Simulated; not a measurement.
# Ba(110): dipole of the cell against applied field, fitted and tested on a withheld row

System: Ba(110), 9 Ba in the cell. Cell as run: a = 4.347, b = 4.347, c = 46.397 Å, angles 90.0, 90.0, 70.5°, 9 atoms. From the study “How Ba(110) screens a field”.

Method: plane-wave DFT, PBE, built-in PAW; screening of a field by a metal slab. The program's warnings: xc potential rough in thin density. The atoms are held at bulk positions with the tabulated experimental lattice constant.

Results; the value marked ? is withheld:

| applied field (V/Å) | dipole of the cell (e·Å) |
| --- | --- |
| -0.1 | -0.3372 |
| -0.03 | -0.1011 |
| 0 | 0.0000 |
| 0.03 | ? |
| 0.1 | 0.3372 |
| 0.15 | 0.5060 |

**Question.** Choose a law, fit it, and give the withheld dipole of the cell (applied field = 0.03 V/Å).

**Law.** In a weak field the induced dipole is proportional to the field, so the points should lie on a straight line whose intercept is the permanent dipole. In symbols, p = c0 + c1 F, with dipole of the cell in e·Å.

**Fit.** Least squares on 5 rows: the means are 0.024 for F and 0.08098 for the value; the sums about the means are Sxx = 0.04052 and Sxy = 0.136655. So c1 = Sxy/Sxx = 3.37254 and c0 = 0.08098 − c1 × 0.024 = 3.8993e-5.

| applied field (V/Å) | computed | fit | computed − fit |
| --- | --- | --- | --- |
| -0.1 | -0.3372 | -0.33722 | 0.00002 |
| -0.03 | -0.1011 | -0.10114 | 0.00004 |
| 0 | 0.0000 | 0.00004 | -0.00004 |
| 0.1 | 0.3372 | 0.33729 | -0.00009 |
| 0.15 | 0.5060 | 0.50592 | 0.00008 |

The slope, 3.37 e Å²/V, is the response of the cell; times 14.40 eV Å it is a polarisability volume α of 48.6 Å³. Over the cell's area of 17.82 Å², 4πα/A = 34.2 Å, which in a slab model is d (1 − 1/ε).

**Prediction.** At applied field = 0.03 V/Å the law predicts 0.10122 e·Å. The computed value is 0.1011 e·Å, 0.00012 below the prediction. The row lies between fitted rows, so this is an interpolation. The miss is 1.9 times the rms residual of the fit, 0.00006.

Measured cost of this study's runs, whether or not they are used above (SCF, PBE, Ba, 9 atoms, k-mesh 12×12×1, cutoff 420 eV): 6 runs, 99 s to 2 min each, on 4 threads of Arm Neoverse V2, shared host.

[Hosts, paths, dates, database ids (printed as entryN), source tags and the programs' standing remarks are cut or masked in the printed files.]

[Maps of the electrostatic potential energy from the program leave out the sawtooth potential of an applied field or a dipole correction, so their vacuum need not be flat; planar profiles and work functions include it.]
